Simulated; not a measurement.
# Metal on semiconductor: SiC/GaN/Hf, part 4 of 5

Wanted: barrier heights, local density of states and T(E) for SiC/GaN/Hf. The semiconductor is SiC zinc blende(111), undoped, with its far face capped by hydrogen, and the metal is Hf hcp(0001), with GaN wurtzite(0001) between them (whole bilayers). After relaxation the nearest pair at the metal is Hf–Ga at 3.02 Å, at a slant. The common net has a side of 3.097 Å, which strains the semiconductor by +0.0 %, the layer between by -3.8 % and the metal by -3.2 %, against typed lattice constants near PBE's. The first steps treat the bulk crystals alone.

PBE DFT, plane waves, PAW files (the session's first sound run).

So far, channels of the lower lead: step 5 (T(E) from the semiconductor into the metal, atomic planes …) 0.0278.

## 6. The contact's transmission, atomic planes in the barrier 8, gap between the electrodes 13.08 Å

Level of this step: PBE DFT, plane waves, PAW files; ballistic transmission by layer matching between semi-infinite leads.

System of this step: SiC/GaN/Hf. The cell holds 35 atoms: 7 C, 7 Si, 4 N, 4 Ga, 12 Hf and 1 H. Its edges and angles: a = 3.097 Å, b = 3.097 Å, c = 72.493 Å, α = 90.0°, β = 90.0°, γ = 120.0°. Regions: left electrode, 14 atoms (7 C and 7 Si); barrier, 8 atoms (4 N and 4 Ga); right electrode, 12 atoms (12 Hf). Vacuum lies along c.

A thicker layer between them.

File input.yaml:

```yaml
crystal:
  lattice:
    - [3.097, 0.0, 0.0]
    - [-1.5485, 2.6820806755, 0.0]
    - [0.0, 0.0, 72.4931267344]
  atoms:
    - { symbol: C, position: [0.66666667, 0.33333333, 0.1117347308] }
    - { symbol: Si, position: [0.0, 0.0, 0.1204543069] }
    - { symbol: C, position: [0.0, 0.0, 0.1466162781] }
    - { symbol: Si, position: [0.33333333, 0.66666667, 0.1553358542] }
    - { symbol: C, position: [0.33333333, 0.66666667, 0.1814978254] }
    - { symbol: Si, position: [0.66666667, 0.33333333, 0.1902174015] }
    - { symbol: C, position: [0.66666667, 0.33333333, 0.2163793728] }
    - { symbol: Si, position: [0.0, 0.0, 0.2250989489] }
    - { symbol: C, position: [0.0, 0.0, 0.2512609201] }
    - { symbol: Si, position: [0.33333333, 0.66666667, 0.2599804962] }
    - { symbol: C, position: [0.33333333, 0.66666667, 0.2861424674] }
    - { symbol: Si, position: [0.66666667, 0.33333333, 0.2948620435] }
    - { symbol: C, position: [0.66666667, 0.33333333, 0.3212230361] }
    - { symbol: Si, position: [0.0, 0.0, 0.32936732] }
    - { symbol: "N", position: [0.0, 0.0, 0.3540808965] }
    - { symbol: Ga, position: [0.33333333, 0.66666667, 0.3647194909] }
    - { symbol: "N", position: [0.33333333, 0.66666667, 0.3910603912] }
    - { symbol: Ga, position: [0.0, 0.0, 0.4016369643] }
    - { symbol: "N", position: [0.0, 0.0, 0.4280243546] }
    - { symbol: Ga, position: [0.33333333, 0.66666667, 0.4385712358] }
    - { symbol: "N", position: [0.33333333, 0.66666667, 0.4649512192] }
    - { symbol: Ga, position: [0.0, 0.0, 0.4761658788] }
    - { symbol: Hf, position: [0.33333333, 0.66666667, 0.5098161344] }
    - { symbol: Hf, position: [0.0, 0.0, 0.5444342174] }
    - { symbol: Hf, position: [0.33333333, 0.66666667, 0.580719269] }
    - { symbol: Hf, position: [0.0, 0.0, 0.6165770304] }
    - { symbol: Hf, position: [0.33333333, 0.66666667, 0.6524347918] }
    - { symbol: Hf, position: [0.0, 0.0, 0.6882925532] }
    - { symbol: Hf, position: [0.33333333, 0.66666667, 0.7241503146] }
    - { symbol: Hf, position: [0.0, 0.0, 0.760008076] }
    - { symbol: Hf, position: [0.33333333, 0.66666667, 0.7958658374] }
    - { symbol: Hf, position: [0.0, 0.0, 0.8317235988] }
    - { symbol: Hf, position: [0.33333333, 0.66666667, 0.8675813601] }
    - { symbol: Hf, position: [0.0, 0.0, 0.9034391215] }
    - { symbol: H, position: [0.66666667, 0.33333333, 0.0965608785] }
kpoints:
  mp_grid: { grid: [12, 12, 1] }
scf:
  occupations: { method: fermi_dirac, width: 0.1 }
  max_iter: 150
hamiltonian:
  xc: pbe
efield:
  axis: 3
  dipole_correction: true
output:
  transmission:
    kmesh: [18, 18]
    e_range: [-2.5, 2.5]
    de: 0.05
    leads: [[5, 7], [28, 30]]
  dos: { projected: true, e_range: [-6, 5], de: 0.05 }
  write_potential: true
  write_density: true
  volumetric_format: npy
```

Run with:

```sh
$ dft run input.yaml --threads 4 --pin off --max-ram 16384MiB --backend cpu --events-out ev --progress --plain --runs-dir out
```

Numbers of over 12 decimals in the logs are rounded to 6 here.

Log:

```text
[...]
Crystal: 35 atoms, lattice volume = 602.157 Å³
Basis set: ecut = 420 eV, 11691 PW (Γ)
Bands: 265, of which v1, the nominal top of the filled ones, is band 221 counted from 1 (220 counted from 0)
Symmetry: 6 space group operations
[...]
k-points: 19 of 144 (time reversal used)
[...]
SCF iter   1: F=—  HF=-211553.659248 eV  |F-HF|=—  |Δ(HF+E_count)|=         —  Δρ=1.28e-2  dr2=3.84e2  ethr=1.77e-3  p=-0.017 e·Å  D=-5.01e-3 V/Å  ΔV_dip=0.36 eV  dr2_dipole=3.33e2  V_vac-E_F(+/−)=4.44/4.24 eV  ⟨swp⟩=6.2  Hψ=19709  notcnv=0  defer=225
[...]
SCF iter  17: F=-211552.642682 eV  HF=-211552.642682 eV  |F-HF|=1.75e-8  |Δ(HF+E_count)|=   8.27e-9  Δρ=1.01e-6  dr2=2.04e-8  ethr=2.27e-11  p=-0.075 e·Å  D=-2.26e-2 V/Å  ΔV_dip=1.64 eV  dr2_dipole=2.77e-9  V_vac-E_F(+/−)=4.21/2.75 eV  ⟨swp⟩=17.5  Hψ=17800  notcnv=0
[...]
SCF 1 converged in 17 iterations: F = -211552.642682 eV  dr2 = 2.04e-8
[...]
transmission: 233 of 2294 steps passed
transmission: 461 of 2294 steps passed
[...]
transmission: 2294 of 2294 steps passed
[...]
SCF converged after 17 iterations
Free energy (F): -211552.642682 eV
[...]
Internal energy: -211552.234009 eV  (E = F + TS)
E sigma→0 (E₀):  -211552.438346 eV
Entropy (-TS):   -0.408673 eV (-11.676 meV/atom)
Fermi energy:    12.763788 eV
Dipole field:    D = -0.022667 V/Å  (p = -0.075431 e·Å, saw-weighted, corrected)
Work function:   Φ+ = 4.2095 eV (in doubt: plateau slope 1.1e0 eV/Å)   Φ− = 2.7489 eV (in doubt: plateau slope 1.2e-2 eV/Å)
[...]
--- Band table (eV; the first three rows and the last of 19) ---
  k-point 0: bands = [... 217 lower, 13.2307, 13.4158, 13.4733, 13.6045, 13.6812, 14.0148, 14.0148, 14.0202, ... 40 higher]
  k-point 1: bands = [... 217 lower, 13.2337, 13.3957, 13.4358, 13.4704, 13.7082, 13.7562, 13.7722, 13.8614, ... 40 higher]
  k-point 2: bands = [... 217 lower, 12.9081, 12.9419, 13.0083, 13.1161, 13.2381, 13.3055, 13.4292, 13.6062, ... 40 higher]
  k-point 18: bands = [... 217 lower, 11.5201, 11.7507, 11.8408, 12.6105, 12.6785, 12.6873, 12.7234, 12.7559, ... 40 higher]
--- Transmission ---
  basis      : 73 plane waves across, 62 finite elements along
  points     : 37, standing for a mesh of 18 x 18
[...]
channels       : 2.777778e-2 a spin
[...]
slowest decay  : 0.0601 /Å at (0.4444, 0.0556)
[...]
channels       : 6.296296e-1 a spin
[...]
slowest decay  : 0.0567 /Å at (0.2222, 0.0000)
  junction   : crystal 0 to crystal 1, 16.95 to 49.29 Å
    transmission   : 0.000000e0 a spin
[...]
```

Elapsed: 4.5 min, on 4 threads of Intel Xeon Platinum 8488C (Sapphire Rapids), shared host; peak memory 5.3 GiB.

This step gave:

* free energy: -211552.6427 eV
* Fermi energy: 12.76 eV
* potential step in the lower lead: 137.6 meV
* potential step in the upper lead: 8.1 meV

One spin. Transmission, zone mean against energy, zero at the Fermi level:

| energy (eV) | transmission, zone mean |
| --- | --- |
| -2.50 | 0.00201 |
| -2.35 | 2.3e-4 |
| -2.25 | 2.7e-5 |
| -2.10 | 2.2e-6 |
| -1.95 | 2.4e-7 |
| -1.80 | 0 |
| -1.70 | 0 |
| -1.55 | 0 |
| -1.40 | 0 |
| -1.30 | 0 |
| -1.15 | 0 |
| -1.00 | 0 |
| -0.90 | 0 |
| -0.75 | 0 |
| -0.60 | 0 |
| -0.45 | 0 |
| -0.35 | 0 |
| -0.20 | 0 |
| -0.05 | 0 |
| 0.00 | 0 |
| 0.05 | 0 |
| 0.20 | 0 |
| 0.35 | 0 |
| 0.45 | 2.3e-6 |
| 0.60 | 1.1e-4 |
| 0.75 | 4.9e-4 |
| 0.90 | 0.00149 |
| 1.00 | 0.00145 |
| 1.15 | 9.7e-4 |
| 1.30 | 9.4e-4 |
| 1.40 | 8.9e-4 |
| 1.55 | 0.00206 |
| 1.70 | 0.00538 |
| 1.80 | 0.0135 |
| 1.95 | 0.0983 |
| 2.10 | 0.0612 |
| 2.25 | 0.0569 |
| 2.35 | 0.0678 |
| 2.40 | 0.0888 |
| 2.50 | 0.0839 |

One spin. The open channels, zone mean by energy, zero at the Fermi level:

| energy (eV) | lower lead | upper lead |
| --- | --- | --- |
| -2.50 | 0.972 | 0.667 |
| -2.35 | 0.75 | 0.639 |
| -2.25 | 0.620 | 0.583 |
| -2.10 | 0.472 | 0.627 |
| -1.95 | 0.380 | 0.590 |
| -1.80 | 0.287 | 0.552 |
| -1.70 | 0.157 | 0.491 |
| -1.55 | 0.00926 | 0.664 |
| -1.40 | 0 | 0.719 |
| -1.30 | 0 | 0.941 |
| -1.15 | 0 | 1.12 |
| -1.00 | 0 | 1.25 |
| -0.90 | 0 | 1.31 |
| -0.75 | 0 | 1.34 |
| -0.60 | 0 | 1.01 |
| -0.45 | 0 | 0.481 |
| -0.35 | 0 | 0.5 |
| -0.20 | 0 | 0.451 |
| -0.05 | 0.0278 | 0.648 |
| 0.00 | 0.0278 | 0.630 |
| 0.05 | 0.0648 | 0.667 |
| 0.20 | 0.0648 | 1.06 |
| 0.35 | 0.120 | 1.23 |
| 0.45 | 0.139 | 1.23 |
| 0.60 | 0.176 | 1.26 |
| 0.75 | 0.176 | 1.22 |
| 0.90 | 0.231 | 1.18 |
| 1.00 | 0.306 | 1.06 |
| 1.15 | 0.343 | 0.935 |
| 1.30 | 0.343 | 0.790 |
| 1.40 | 0.361 | 0.765 |
| 1.55 | 0.472 | 0.793 |
| 1.70 | 0.528 | 0.830 |
| 1.80 | 0.565 | 0.886 |
| 1.95 | 0.602 | 0.948 |
| 2.10 | 0.639 | 1.11 |
| 2.25 | 0.75 | 1.15 |
| 2.35 | 0.806 | 1.05 |
| 2.50 | 0.898 | 1.05 |

Projected DOS an atom over height of the atomic layer and energy from the Fermi level. Layers: H C Si C Si C Si C Si C Si C Si C Si N Ga N Ga N Ga N Ga Hf Hf Hf Hf Hf Hf Hf Hf Hf Hf Hf Hf; projections on atoms miss part of the total, and the computed bands can run out at the top of the range; a column is the mean of 3 neighbouring layers, the last of those left over.

Values in states/eV, 22 rows by 12 columns, each cell a mean:
```
0.18 0.15 0.13 0.12 0.15 0.28 0.21 0.30 0.59 0.52 0.54 0.52
0.23 0.22 0.31 0.27 0.32 0.30 0.28 0.38 0.68 0.71 0.69 0.71
0.27 0.30 0.30 0.27 0.37 0.22 0.41 0.44 0.59 0.57 0.57 1.02
0.23 0.29 0.42 0.30 0.29 0.26 0.31 0.38 0.65 0.66 0.66 0.93
0.17 0.13 0.16 0.19 0.36 0.47 0.30 0.37 0.65 0.66 0.64 0.92
0.13 0.15 0.18 0.15 0.20 0.33 0.17 0.50 0.92 0.84 0.87 1.12
0.05 0.11 0.12 0.15 0.20 0.22 0.09 0.49 1.11 1.03 1.05 0.87
0.02 0.06 0.08 0.08 0.13 0.12 0.03 0.30 1.02 1.14 1.11 0.99
0.01 0.05 0.07 0.06 0.11 0.07 0.03 0.58 1.50 1.49 1.45 1.58
0.00 0.01 0.02 0.04 0.06 0.02 0.01 0.37 1.24 1.34 1.34 1.51
0.00 0.00 0.01 0.01 0.02 0.01 0.00 0.27 0.64 0.61 0.66 1.25
0.00 0.00 0.00 0.00 0.00 0.00 0.03 0.57 1.41 1.44 1.40 1.22
0.01 0.01 0.00 0.00 0.00 0.00 0.04 0.57 1.13 1.09 1.13 1.27
0.13 0.14 0.07 0.05 0.00 0.01 0.08 0.80 0.79 0.76 0.73 0.62
0.22 0.39 0.27 0.28 0.04 0.04 0.23 0.63 0.81 0.88 0.88 0.77
0.31 0.61 0.41 0.48 0.13 0.18 0.31 0.67 0.82 0.76 0.75 0.81
0.34 0.63 0.41 0.64 0.30 0.40 0.47 0.48 0.69 0.68 0.69 0.61
0.31 0.63 0.46 0.64 0.42 0.57 0.61 0.52 0.54 0.59 0.59 0.42
0.33 0.60 0.48 0.56 0.42 0.71 0.57 0.36 0.25 0.25 0.24 0.26
0.31 0.61 0.49 0.61 0.49 0.72 0.38 0.33 0.25 0.25 0.25 0.20
0.33 0.44 0.34 0.50 0.45 0.66 0.33 0.22 0.13 0.13 0.13 0.13
0.35 0.32 0.32 0.40 0.38 0.55 0.29 0.19 0.14 0.13 0.13 0.12
```
Columns: height of the atomic layer (Å) from 7.94 to 64.2 (not evenly spaced); rows upwards: energy from the Fermi level (eV) from -6 to 5.

The semiconductor's channels close between -1.55 and -0.15 eV. In the worse lead the potential repeats within 138 meV, which the program flags as too much for a lead, so a field runs through the lead, as a polar stacking gives, or the lead is short. At one or more of this run's solves the program warned of density in the dipole ramp over its bound, where dipole, forces and levels can be off.

## 7. The contact's transmission, atomic planes in the barrier 12, gap between the electrodes 18.44 Å

System of this step: SiC/GaN/Hf. The cell holds 39 atoms: 7 C, 7 Si, 6 N, 6 Ga, 12 Hf and 1 H. Its edges and angles: a = 3.097 Å, b = 3.097 Å, c = 77.850 Å, α = 90.0°, β = 90.0°, γ = 120.0°. Regions: left electrode, 14 atoms (7 C and 7 Si); barrier, 12 atoms (6 N and 6 Ga); right electrode, 12 atoms (12 Hf). Vacuum lies along c.

A thicker layer between them.

File input.yaml:

```yaml
crystal:
  lattice:
    - [3.097, 0.0, 0.0]
    - [-1.5485, 2.6820806755, 0.0]
    - [0.0, 0.0, 77.8497038984]
  atoms:
    - { symbol: C, position: [0.66666667, 0.33333333, 0.1040466385] }
    - { symbol: Si, position: [0.0, 0.0, 0.1121662498] }
    - { symbol: C, position: [0.0, 0.0, 0.1365281035] }
    - { symbol: Si, position: [0.33333333, 0.66666667, 0.1446477148] }
    - { symbol: C, position: [0.33333333, 0.66666667, 0.1690095685] }
    - { symbol: Si, position: [0.66666667, 0.33333333, 0.1771291798] }
    - { symbol: C, position: [0.66666667, 0.33333333, 0.2014910335] }
    - { symbol: Si, position: [0.0, 0.0, 0.2096106447] }
    - { symbol: C, position: [0.0, 0.0, 0.2339724984] }
    - { symbol: Si, position: [0.33333333, 0.66666667, 0.2420921097] }
    - { symbol: C, position: [0.33333333, 0.66666667, 0.2664539634] }
    - { symbol: Si, position: [0.66666667, 0.33333333, 0.2745735747] }
    - { symbol: C, position: [0.66666667, 0.33333333, 0.2991207558] }
    - { symbol: Si, position: [0.0, 0.0, 0.3067046588] }
    - { symbol: "N", position: [0.0, 0.0, 0.3297177769] }
    - { symbol: Ga, position: [0.33333333, 0.66666667, 0.3396243653] }
    - { symbol: "N", position: [0.33333333, 0.66666667, 0.3641528365] }
    - { symbol: Ga, position: [0.0, 0.0, 0.3740016711] }
    - { symbol: "N", position: [0.0, 0.0, 0.3985734336] }
    - { symbol: Ga, position: [0.33333333, 0.66666667, 0.4083946192] }
    - { symbol: "N", position: [0.33333333, 0.66666667, 0.4329594844] }
    - { symbol: Ga, position: [0.0, 0.0, 0.442808319] }
    - { symbol: "N", position: [0.0, 0.0, 0.4673800815] }
    - { symbol: Ga, position: [0.33333333, 0.66666667, 0.4772012671] }
    - { symbol: "N", position: [0.33333333, 0.66666667, 0.5017661323] }
    - { symbol: Ga, position: [0.0, 0.0, 0.5122091487] }
    - { symbol: Hf, position: [0.33333333, 0.66666667, 0.543544043] }
    - { symbol: Hf, position: [0.0, 0.0, 0.5757801718] }
    - { symbol: Hf, position: [0.33333333, 0.66666667, 0.6095685706] }
    - { symbol: Hf, position: [0.0, 0.0, 0.6429590797] }
    - { symbol: Hf, position: [0.33333333, 0.66666667, 0.6763495887] }
    - { symbol: Hf, position: [0.0, 0.0, 0.7097400977] }
    - { symbol: Hf, position: [0.33333333, 0.66666667, 0.7431306068] }
    - { symbol: Hf, position: [0.0, 0.0, 0.7765211158] }
    - { symbol: Hf, position: [0.33333333, 0.66666667, 0.8099116248] }
    - { symbol: Hf, position: [0.0, 0.0, 0.8433021338] }
    - { symbol: Hf, position: [0.33333333, 0.66666667, 0.8766926429] }
    - { symbol: Hf, position: [0.0, 0.0, 0.9100831519] }
    - { symbol: H, position: [0.66666667, 0.33333333, 0.0899168481] }
kpoints:
  mp_grid: { grid: [12, 12, 1] }
scf:
  occupations: { method: fermi_dirac, width: 0.1 }
  max_iter: 150
hamiltonian:
  xc: pbe
efield:
  axis: 3
  dipole_correction: true
output:
  transmission:
    kmesh: [18, 18]
    e_range: [-2.5, 2.5]
    de: 0.05
    leads: [[5, 7], [32, 34]]
  dos: { projected: true, e_range: [-6, 5], de: 0.05 }
  write_potential: true
  write_density: true
  volumetric_format: npy
```

Log:

```text
[...]
Crystal: 39 atoms, lattice volume = 646.651 Å³
Basis set: ecut = 420 eV, 12585 PW (Γ)
Bands: 287, of which v1, the nominal top of the filled ones, is band 239 counted from 1 (238 counted from 0)
Symmetry: 6 space group operations
[...]
k-points: 19 of 144 (time reversal used)
[...]
points     : 37, standing for a mesh of 18 x 18
[...]
channels       : 2.777778e-2 a spin
[...]
slowest decay  : 0.0618 /Å at (0.4444, 0.0556)
[...]
channels       : 6.296296e-1 a spin
[...]
slowest decay  : 0.0569 /Å at (0.2222, 0.0000)
  junction   : crystal 0 to crystal 1, 16.95 to 55.85 Å
    transmission   : 0.000000e0 a spin
[...]
[key lines of the parts left out:]
SCF converged after 20 iterations
Free energy (F): -219888.224761 eV
Fermi energy:    12.722706 eV
Dipole field:    D = -0.020622 V/Å  (p = -0.073696 e·Å, saw-weighted, corrected)
Work function:   Φ+ = 4.1351 eV (in doubt: plateau slope 1.5e0 eV/Å)   Φ− = 2.7584 eV (in doubt: plateau slope 2.4e-2 eV/Å)
```

Elapsed: 5.2 min, on 4 threads; peak memory 6 GiB; 21 min of CPU time.

One spin. The transmission, zone mean by energy, zero at the Fermi level:

| energy (eV) | transmission, zone mean |
| --- | --- |
| -2.400 | 1.1e-5 |
| -2.200 | 4.1e-6 |
| -2.000 | 1.1e-7 |
| -1.800 | 0 |
| -1.600 | 0 |
| -1.400 | 0 |
| -1.200 | 0 |
| -1.000 | 0 |
| -0.800 | 0 |
| -0.600 | 0 |
| -0.400 | 0 |
| -0.200 | 0 |
| 0.000 | 0 |
| 0.200 | 0 |
| 0.400 | 0 |
| 0.600 | 8.2e-6 |
| 0.800 | 2.9e-4 |
| 1.000 | 4.8e-4 |
| 1.200 | 2.4e-4 |
| 1.400 | 4.6e-4 |
| 1.600 | 4.3e-4 |
| 1.800 | 0.00280 |
| 2.000 | 0.0651 |
| 2.150 | 0.110 |
| 2.200 | 0.106 |
| 2.400 | 0.0706 |

The semiconductor's channels close between -1.55 and -0.15 eV. In the worse lead the potential repeats within 139 meV, which the program flags as too much for a lead, so a field runs through the lead, as a polar stacking gives, or the lead is short. At one or more of this run's solves the program warned of density in the dipole ramp over its bound, where dipole, forces and levels can be off.

## 8. Side by side

Times are for 4 threads of Intel Xeon Platinum 8488C (Sapphire Rapids), shared host. Results by setting:

| no. | gap between the electrodes (Å) | potential step in the lower lead (meV) | time | memory (GiB) |
| --- | --- | --- | --- | --- |
| 1 | 7.72 | 117.4 | 3.4 min | 4.7 |
| 2 | 13.08 | 137.6 | 4.5 min | 5.3 |
| 3 | 18.44 | 139.2 | 5.2 min | 6.0 |

The runs together. Table of transmission, zone mean by energy, zero at the Fermi level:

| energy (eV) | 7.72 | 13.08 | 18.44 |
| --- | --- | --- | --- |
| -2.50 | 0.0213 | 0.00201 | 2.6e-4 |
| -2.40 | 0.0227 | 3.8e-4 | 1.1e-5 |
| -2.35 | 0.00990 | 2.3e-4 | 9.1e-6 |
| -2.15 | 0.00107 | 2.3e-6 | 7.2e-7 |
| -2.00 | 2.3e-4 | 1.2e-6 | 1.1e-7 |
| -1.80 | 0 | 0 | 0 |
| -1.65 | 0 | 0 | 0 |
| -1.45 | 0 | 0 | 0 |
| -1.30 | 0 | 0 | 0 |
| -1.10 | 0 | 0 | 0 |
| -0.95 | 0 | 0 | 0 |
| -0.80 | 0 | 0 | 0 |
| -0.60 | 0 | 0 | 0 |
| -0.45 | 0 | 0 | 0 |
| -0.25 | 0 | 0 | 0 |
| -0.10 | 0 | 0 | 0 |
| 0.00 | 0 | 0 | 0 |
| 0.10 | 0 | 0 | 0 |
| 0.25 | 0 | 0 | 0 |
| 0.45 | 0 | 2.3e-6 | 1.6e-6 |
| 0.60 | 0.0219 | 1.1e-4 | 8.2e-6 |
| 0.80 | 0.0677 | 0.00224 | 2.9e-4 |
| 0.95 | 0.0455 | 0.00181 | 4.0e-4 |
| 1.10 | 0.0209 | 0.00156 | 3.5e-4 |
| 1.30 | 0.0115 | 9.4e-4 | 2.6e-4 |
| 1.35 | 0.0367 | 7.8e-4 | 2.6e-4 |
| 1.45 | 0.0124 | 9.2e-4 | 3.4e-4 |
| 1.65 | 0.0544 | 0.00380 | 5.5e-4 |
| 1.80 | 0.112 | 0.0135 | 0.00280 |
| 1.95 | 0.148 | 0.0983 | 0.0377 |
| 2.00 | 0.129 | 0.0964 | 0.0651 |
| 2.15 | 0.0885 | 0.0566 | 0.110 |
| 2.35 | 0.0885 | 0.0678 | 0.0747 |
| 2.40 | 0.0978 | 0.0888 | 0.0706 |
| 2.50 | 0.0880 | 0.0839 | 0.0616 |

(Continued in part 5 of 5.)

[Logs are printed without paths, hosts, clocks, repeated set-up lines and the standing remarks that a program may print on its own settings, such as how far it seeks lower states.]

[Hosts, paths, dates, database ids (printed as entryN), source tags and the programs' standing remarks are cut or masked in the printed files.]
